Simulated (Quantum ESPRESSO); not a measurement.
**SiC (2H polytype, cell built by hand): band edges, effective masses and transport**

Wanted: the gap, valleys, effective masses and constant-relaxation-time transport of SiC (2H polytype, cell built by hand).

Calculated with Quantum ESPRESSO 7.5; DFT PBEsol, scalar-relativistic, plane waves, GBRV ultrasoft pseudopotentials.

Most raw output is cut from this account.

## (1) Starting point

Symmetry: P6_3mc, No. 186, hexagonal system. Conventional cell: a = 3.081 Å, b = 3.081 Å, c = 5.031 Å, α = 90.00°, β = 90.00°, γ = 120.00°. Nearest to Si lie 4 C at 1.89 Å. C has 4 Si at 1.89 Å nearest. Farther neighbours are not listed.

## (2) A first look on a coarse mesh

A cheap first run: it tells metal from semiconductor and sets the mesh and the occupations of what follows.

File probe.in:

```
 &control
    calculation='scf',
    prefix='x',
    outdir='./tmp',
    pseudo_dir='./pseudo',
    tprnfor=.true.,
    tstress=.true.,
    verbosity='high',
 /
 &system
    ibrav=0,
    nat=4,
    ntyp=2,
    ecutwfc=45.0,
    ecutrho=270.0,
    occupations='smearing',
    smearing='gaussian',
    degauss=0.01,
 /
 &electrons
    conv_thr=1.0d-07,
    mixing_beta=0.7,
    electron_maxstep=100,
 /
ATOMIC_SPECIES
 Si     28.0850  Si.upf
 C      12.0110  C.upf
CELL_PARAMETERS angstrom
     3.081000000    0.000000000    0.000000000
    -1.540500000    2.668224000    0.000000000
     0.000000000    0.000000000    5.031252000
ATOMIC_POSITIONS crystal
 Si     0.333333000   0.666667000   0.000000000
 Si     0.666667000   0.333333000   0.500000000
 C      0.333333000   0.666667000   0.375000000
 C      0.666667000   0.333333000   0.875000000
K_POINTS automatic
 6 6 4 0 0 0
```

Command:

```sh
> OMP_NUM_THREADS=1 mpirun -n 4 pw.x -nk 4 -in probe.in > probe.out
```

Run time: 4.6 s. Hardware: 4 MPI ranks of Intel Xeon at 2.70GHz, shared host; peak memory 0.08 GiB.

A gap read on the k-mesh alone can miss the band edges.

Numbers from this step:

```yaml
free_energy: -573.4293 eV
energy_per_atom: -143.3573 eV
volume_per_atom: 10.34 Å³
pressure: -0.06533 GPa
gap_on_the_ground_state_mesh: 2.110 eV
```

Force by atom:

```
atom  x (eV/Å)  y (eV/Å)  z (eV/Å)   size
 Si1     0.000     0.000    -0.134  0.134
 Si2     0.000     0.000    -0.134  0.134
  C3     0.000     0.000     0.134  0.134
  C4     0.000     0.000     0.134  0.134
```

The cell starts near rest (-0.1 GPa), and the mesh shows a gap of 2.11 eV.

## (3) Relaxing the structure

Gaps and masses hang on the geometry, which is therefore relaxed at this level first.

File relax.in:

```
 &control
    calculation='vc-relax',
    prefix='x',
    outdir='./tmp',
    pseudo_dir='./pseudo',
    tprnfor=.true.,
    tstress=.true.,
    forc_conv_thr=2.0d-05,
    etot_conv_thr=1.0d-07,
    nstep=40,
 /
 &system
    ibrav=0,
    nat=4,
    ntyp=2,
    ecutwfc=45.0,
    ecutrho=270.0,
    occupations='fixed',
    nbnd=10,
 /
 &electrons
    conv_thr=1.0d-11,
    mixing_beta=0.7,
    electron_maxstep=100,
 /
 &ions
 /
 &cell
    press_conv_thr=0.1,
 /
ATOMIC_SPECIES
 Si     28.0850  Si.upf
 C      12.0110  C.upf
CELL_PARAMETERS angstrom
     3.081000000    0.000000000    0.000000000
    -1.540500000    2.668224000    0.000000000
     0.000000000    0.000000000    5.031252000
ATOMIC_POSITIONS crystal
 Si     0.333333000   0.666667000   0.000000000
 Si     0.666667000   0.333333000   0.500000000
 C      0.333333000   0.666667000   0.375000000
 C      0.666667000   0.333333000   0.875000000
K_POINTS automatic
 9 9 6 0 0 0
```

Command:

```sh
> OMP_NUM_THREADS=1 mpirun -n 4 pw.x -nk 4 -in relax.in > relax.out
```

Wall time 24 s (4 MPI ranks); peak memory 0.08 GiB; 95 s of CPU time.

Step by step:

```
step  energy less that of the first step (eV)  largest force (eV/Å)  volume (Å³)
   1                                   0.0000                0.1265        41.36
   2                                  -0.0018                0.0267        41.35
   3                                  -0.0019                0.0026        41.35
   4                                  -0.0019                0.0009        41.35
   5                                  -0.0019                0.0005        41.35
   6                                  -0.0019                0.0005        41.35
```

```
conventional cell, symmetrised  before  after  change
                         a (Å)   3.081  3.076  -0.2 %
                         b (Å)   3.081  3.076  -0.2 %
                         c (Å)   5.031  5.047  +0.3 %
              volume (Å³/atom)   10.34  10.34  -0.0 %
```

Numbers from this step:

| Item | Value |
| --- | --- |
| free energy | -573.4418 eV |
| energy per atom | -143.3604 eV |
| pressure | 0 GPa |
| gap on the ground-state mesh | 2.123 eV |

The relaxation ends with a largest force of 4.8e-4 eV/Å.

## (4) Ground state

The self-consistent density of the unstrained cell, on which its band runs build.

File scf.in:

```
 &control
    calculation='scf',
    prefix='x',
    outdir='./tmp',
    pseudo_dir='./pseudo',
    tprnfor=.true.,
    tstress=.true.,
 /
 &system
    ibrav=0,
    nat=4,
    ntyp=2,
    ecutwfc=45.0,
    ecutrho=270.0,
    occupations='fixed',
    nbnd=10,
 /
 &electrons
    conv_thr=1.0d-12,
    mixing_beta=0.7,
    electron_maxstep=100,
 /
ATOMIC_SPECIES
 Si     28.0850  Si.upf
 C      12.0110  C.upf
CELL_PARAMETERS angstrom
     3.075688332    0.000000000    0.000000000
    -1.537844166    2.663624230    0.000000000
     0.000000000    0.000000000    5.047135235
ATOMIC_POSITIONS crystal
 Si     0.333333333   0.666666667  -0.000409093
 Si     0.666666667   0.333333333   0.499590907
 C      0.333333333   0.666666667   0.375409093
 C      0.666666667   0.333333333   0.875409093
K_POINTS automatic
 9 9 6 0 0 0
```

Command:

```sh
> OMP_NUM_THREADS=1 mpirun -n 4 pw.x -nk 4 -in scf.in > scf.out
```

Elapsed: 8.8 s, on 4 MPI ranks; peak memory 0.08 GiB; 30 s of CPU time.

At this level the gap is 2.12 eV on the k-mesh of the self-consistent run, which can miss the band edges.

## (5) Bands over the whole zone

A mesh of 18×18×8 points at fixed density shows where the extrema lie and feeds the interpolation.

nscf.in, as its differences from scf.in of step 4:

```diff
@@ -1,3 +1,4 @@
  &control
-    calculation='scf',
+  verbosity = 'high'
+    calculation='nscf',
     prefix='x',
@@ -5,6 +6,5 @@
     pseudo_dir='./pseudo',
-    tprnfor=.true.,
-    tstress=.true.,
  /
  &system
+  nbnd = 18
     ibrav=0,
@@ -15,5 +15,6 @@
     occupations='fixed',
-    nbnd=10,
  /
  &electrons
+  diago_full_acc = .true.
+  diago_thr_init = 1.0d-9
     conv_thr=1.0d-12,
@@ -35,2 +36,2 @@
 K_POINTS automatic
- 9 9 6 0 0 0
+ 18 18 8 0 0 0
```

Command:

```sh
> OMP_NUM_THREADS=1 mpirun -n 4 pw.x -nk 4 -in nscf.in > nscf.out
```

The job ended after 17 s (4 MPI ranks; peak memory 0.08 GiB; 67 s of CPU time).

This step gave:

```yaml
gap_on_the_band_mesh: 2.123 eV
```

## (6) Bands along a path

Eigenvalues along a path through the zone show the dispersion between the points of the mesh.

A path through the symmetry points, for the eye.

bands.in, as its differences from nscf.in of step 5:

```diff
@@ -2,3 +2,3 @@
   verbosity = 'high'
-    calculation='nscf',
+    calculation='bands',
     prefix='x',
@@ -35,3 +35,12 @@
  C      0.666666667   0.333333333   0.875409093
-K_POINTS automatic
- 18 18 8 0 0 0
+K_POINTS crystal
+ 75
+   0.000000000  0.000000000  0.000000000 1
+   0.062500000  0.000000000  0.000000000 1
+   0.125000000  0.000000000  0.000000000 1
+   0.187500000  0.000000000  0.000000000 1
+   0.250000000  0.000000000  0.000000000 1
+   0.312500000  0.000000000  0.000000000 1
+   0.375000000  0.000000000  0.000000000 1
+   0.437500000  0.000000000  0.000000000 1
+      [... 67 more points cut here ...]
```

Command:

```sh
> OMP_NUM_THREADS=1 mpirun -n 4 pw.x -nk 4 -in bands.in > bands.out
```

Run time: 7.9 s. Hardware: 4 MPI ranks; peak memory 0.08 GiB; 30 s of CPU time.

Electronic bands along the path, in eV, zero at the Fermi or highest occupied level of the dense run; v1 is the highest filled band, c1 the lowest empty one:

```
    point     v4     v3     v2     v1    c1    c2    c3    c4
        Γ  -1.32  -0.11   0.00   0.00  4.74  6.16  6.59  6.59
  halfway  -2.97  -2.54  -1.03  -0.61  3.94  5.74  7.21  7.58
        M  -5.48  -3.35  -3.34  -1.20  2.66  4.13  6.80  7.05
  halfway  -5.43  -4.71  -3.41  -2.56  3.07  5.05  7.60  8.44
        K  -6.27  -4.08  -4.08  -3.87  2.12  8.05  8.77  8.77
  halfway  -4.18  -2.82  -1.46  -1.26  4.96  5.70  6.91  7.14
        Γ  -1.32  -0.11   0.00   0.00  4.74  6.16  6.59  6.59
  halfway  -1.16  -1.16  -0.22  -0.22  5.02  6.71  6.71  6.95
        A  -0.72  -0.72  -0.72  -0.72  5.83  5.83  7.27  7.27
  halfway  -2.98  -2.98  -1.73  -1.73  4.39  4.39  7.28  7.28
        L  -2.46  -2.46  -2.35  -2.35  3.18  3.18  5.16  5.16
  halfway  -4.29  -4.29  -1.93  -1.93  4.19  4.19  6.26  6.26
        H  -5.71  -5.71  -1.75  -1.75  5.00  5.00  5.90  5.90
  halfway  -3.04  -3.04  -2.52  -2.52  5.07  5.07  7.45  7.45
        A  -0.72  -0.72  -0.72  -0.72  5.83  5.83  7.27  7.27
jump to L  -2.46  -2.46  -2.35  -2.35  3.18  3.18  5.16  5.16
  halfway  -4.17  -3.11  -2.36  -1.64  2.98  3.16  6.54  6.96
        M  -5.48  -3.35  -3.34  -1.20  2.66  4.13  6.80  7.05
jump to H  -5.71  -5.71  -1.75  -1.75  5.00  5.00  5.90  5.90
  halfway  -6.53  -4.56  -2.84  -2.84  3.36  6.50  6.50  7.72
        K  -6.27  -4.08  -4.08  -3.87  2.12  8.05  8.77  8.77
```

The path shows an indirect gap of 2.12 eV (valence top at Γ, conduction bottom at K). The least direct gap is 3.86 eV.

## (7) Search between mesh points

An extremum need not lie on a mesh point. Small steps around each candidate give slope and curvature, and a Newton step moves towards the true extremum.

bands.in: that of step 6 with these lines changed.

```diff
@@ -36,11 +36,21 @@
 K_POINTS crystal
- 75
-   0.000000000  0.000000000  0.000000000 1
-   0.062500000  0.000000000  0.000000000 1
-   0.125000000  0.000000000  0.000000000 1
-   0.187500000  0.000000000  0.000000000 1
-   0.250000000  0.000000000  0.000000000 1
-   0.312500000  0.000000000  0.000000000 1
-   0.375000000  0.000000000  0.000000000 1
-   0.437500000  0.000000000  0.000000000 1
-      [... 67 more points cut here ...]
+ 19
+   0.000000000 -0.500000000  0.375000000 1
+   0.032075015 -0.516037507  0.375000000 1
+   0.000000000 -0.472222222  0.375000000 1
+   0.000000000 -0.500000000  0.427634377 1
+   0.022680461 -0.491698375  0.375000000 1
+   0.022680461 -0.530982085  0.375000000 1
+   0.022680461 -0.511340230  0.412218125 1
+   0.022680461 -0.511340230  0.337781875 1
+   0.000000000 -0.480358145  0.412218125 1
+   0.000000000 -0.480358145  0.337781875 1
+  -0.032075015 -0.483962492  0.375000000 1
+   0.000000000 -0.527777778  0.375000000 1
+   0.000000000 -0.500000000  0.322365623 1
+  -0.022680461 -0.508301625  0.375000000 1
+  -0.022680461 -0.469017915  0.375000000 1
+  -0.022680461 -0.488659770  0.337781875 1
+  -0.022680461 -0.488659770  0.412218125 1
+   0.000000000 -0.519641855  0.337781875 1
+   0.000000000 -0.519641855  0.412218125 1
```

The job ended after 4.6 s (4 MPI ranks; peak memory 0.08 GiB; 13 s of CPU time).

## (8) Locating the extrema

File bands.in:

```
 &control
  verbosity = 'high'
    calculation='bands',
    prefix='x',
    outdir='./tmp',
    pseudo_dir='./pseudo',
 /
 &system
  nbnd = 18
    ibrav=0,
    nat=4,
    ntyp=2,
    ecutwfc=45.0,
    ecutrho=270.0,
    occupations='fixed',
 /
 &electrons
  diago_full_acc = .true.
  diago_thr_init = 1.0d-9
    conv_thr=1.0d-12,
    mixing_beta=0.7,
    electron_maxstep=100,
 /
ATOMIC_SPECIES
 Si     28.0850  Si.upf
 C      12.0110  C.upf
CELL_PARAMETERS angstrom
     3.075688332    0.000000000    0.000000000
    -1.537844166    2.663624230    0.000000000
     0.000000000    0.000000000    5.047135235
ATOMIC_POSITIONS crystal
 Si     0.333333333   0.666666667  -0.000409093
 Si     0.666666667   0.333333333   0.499590907
 C      0.333333333   0.666666667   0.375409093
 C      0.666666667   0.333333333   0.875409093
K_POINTS crystal
 19
   0.000000000 -0.500000000  0.366326577 1
   0.010691672 -0.505345836  0.366326577 1
   0.000000000 -0.490740741  0.366326577 1
   0.000000000 -0.500000000  0.383871370 1
   0.007560154 -0.497232792  0.366326577 1
   0.007560154 -0.510327362  0.366326577 1
   0.007560154 -0.503780077  0.378732619 1
   0.007560154 -0.503780077  0.353920536 1
   0.000000000 -0.493452715  0.378732619 1
   0.000000000 -0.493452715  0.353920536 1
  -0.010691672 -0.494654164  0.366326577 1
   0.000000000 -0.509259259  0.366326577 1
   0.000000000 -0.500000000  0.348781785 1
  -0.007560154 -0.502767208  0.366326577 1
  -0.007560154 -0.489672638  0.366326577 1
  -0.007560154 -0.496219923  0.353920536 1
  -0.007560154 -0.496219923  0.378732619 1
   0.000000000 -0.506547285  0.353920536 1
   0.000000000 -0.506547285  0.378732619 1
```

Elapsed: 3 s, on 4 MPI ranks; peak memory 0.08 GiB; 10 s of CPU time.

## (9) Curvature at the band edges

The curvature is taken from levels at small steps around each extremum, in 13 directions and at two step lengths.

File bands.in:

```
 &control
  verbosity = 'high'
    calculation='bands',
    prefix='x',
    outdir='./tmp',
    pseudo_dir='./pseudo',
 /
 &system
  nbnd = 18
    ibrav=0,
    nat=4,
    ntyp=2,
    ecutwfc=45.0,
    ecutrho=270.0,
    occupations='fixed',
 /
 &electrons
  diago_full_acc = .true.
  diago_thr_init = 1.0d-9
    conv_thr=1.0d-12,
    mixing_beta=0.7,
    electron_maxstep=100,
 /
ATOMIC_SPECIES
 Si     28.0850  Si.upf
 C      12.0110  C.upf
CELL_PARAMETERS angstrom
     3.075688332    0.000000000    0.000000000
    -1.537844166    2.663624230    0.000000000
     0.000000000    0.000000000    5.047135235
ATOMIC_POSITIONS crystal
 Si     0.333333333   0.666666667  -0.000409093
 Si     0.666666667   0.333333333   0.499590907
 C      0.333333333   0.666666667   0.375409093
 C      0.666666667   0.333333333   0.875409093
K_POINTS crystal
 212
   0.333333333  0.333333333  0.000000000 1
   0.352913773  0.323543113  0.000000000 1
   0.333333333  0.350290492  0.000000000 1
   0.333333333  0.333333333  0.032131061 1
   0.347178795  0.338401124  0.000000000 1
   0.347178795  0.314420081  0.000000000 1
   0.347178795  0.326410602  0.022720091 1
   0.347178795  0.326410602 -0.022720091 1
      [... 204 more points cut here ...]
```

It took 15 s on 4 MPI ranks; peak memory 0.08 GiB; 60 s of CPU time.

Numbers from this step:

```
gap                             : 2.123 eV
least direct gap at the extrema : 3.859 eV
```

Principal masses from central differences at 0.008 and 0.03 1/Å; none where several bands meet, where no mass tensor could be fitted or where the gap at the point is too small for a parabola; 0.04 and 0.08 1/Å away from Γ, extrapolated to zero step, since the plane-wave count jumps with k; further search points (duplicates, points on the flank of a listed extremum, points without a mass tensor) are left out. Band extrema:

```
      band  point      k1      k2  k3  valleys in the zone  degeneracy  E - E_VBM (eV)  direct gap there (eV)  m1 (m_e)  m2 (m_e)  m3 (m_e)  DOS mass of one valley (m_e)  conductivity mass (m_e)  non-parabolicity (1/eV)
conduction      K  0.3333  0.3333   0                    2           1           2.123                  5.994     0.259     0.427     0.427                         0.362                    0.351                        -
conduction      M       0    -0.5   0                    3           1           2.657                  3.859     0.137     0.947      1.06                         0.517                    0.323                        -
   valence      Γ       0       0   0                    1           2               0                  4.742         -         -         -                             -                        -                        -
```

Cartesian directions of the cell. Directional masses, by row:

```
      band  point  branch from the edge  offset from the edge (eV)  m along 100 (m_e)  m along 010 (m_e)  m along 001 (m_e)  m along 110 (m_e)  m along 101 (m_e)  m along 011 (m_e)  m along 111 (m_e)
conduction      K                     1                          0              0.427              0.427              0.259              0.427              0.323              0.323              0.351
conduction      M                     1                          0              0.137              0.947               1.06               0.24              0.243                  1              0.323
   valence      Γ                     1                          0               2.44               2.47               1.53               2.46               1.89               1.89               2.05
   valence      Γ                     2                          0               0.32               0.32               1.53               0.32               0.53               0.53              0.435
   valence      Γ                     3                     0.1124               1.37               1.37              0.204               1.37              0.353              0.351              0.465
```

Band alignment, in eV, zero at the valence-band maximum:

```
                    energy (eV)
      conduction K         2.12
      conduction M         2.66
conduction general         2.89
         valence Γ         0.00
         valence Γ         0.00
         valence Γ        -0.11
```

The refined gap is 2.123 eV, within a few meV of the value on the ground-state mesh.

[end of part 1 of 2]

[Launcher and loader lines and one remark on files are left out of these logs.]

[Logs are printed without paths, hosts, clocks, repeated set-up lines and the standing remarks that a program may print on its own settings, such as how far it seeks lower states.]

[Hosts, paths, dates, database ids (printed as entryN), source tags and the programs' standing remarks are cut or masked in the printed files.]
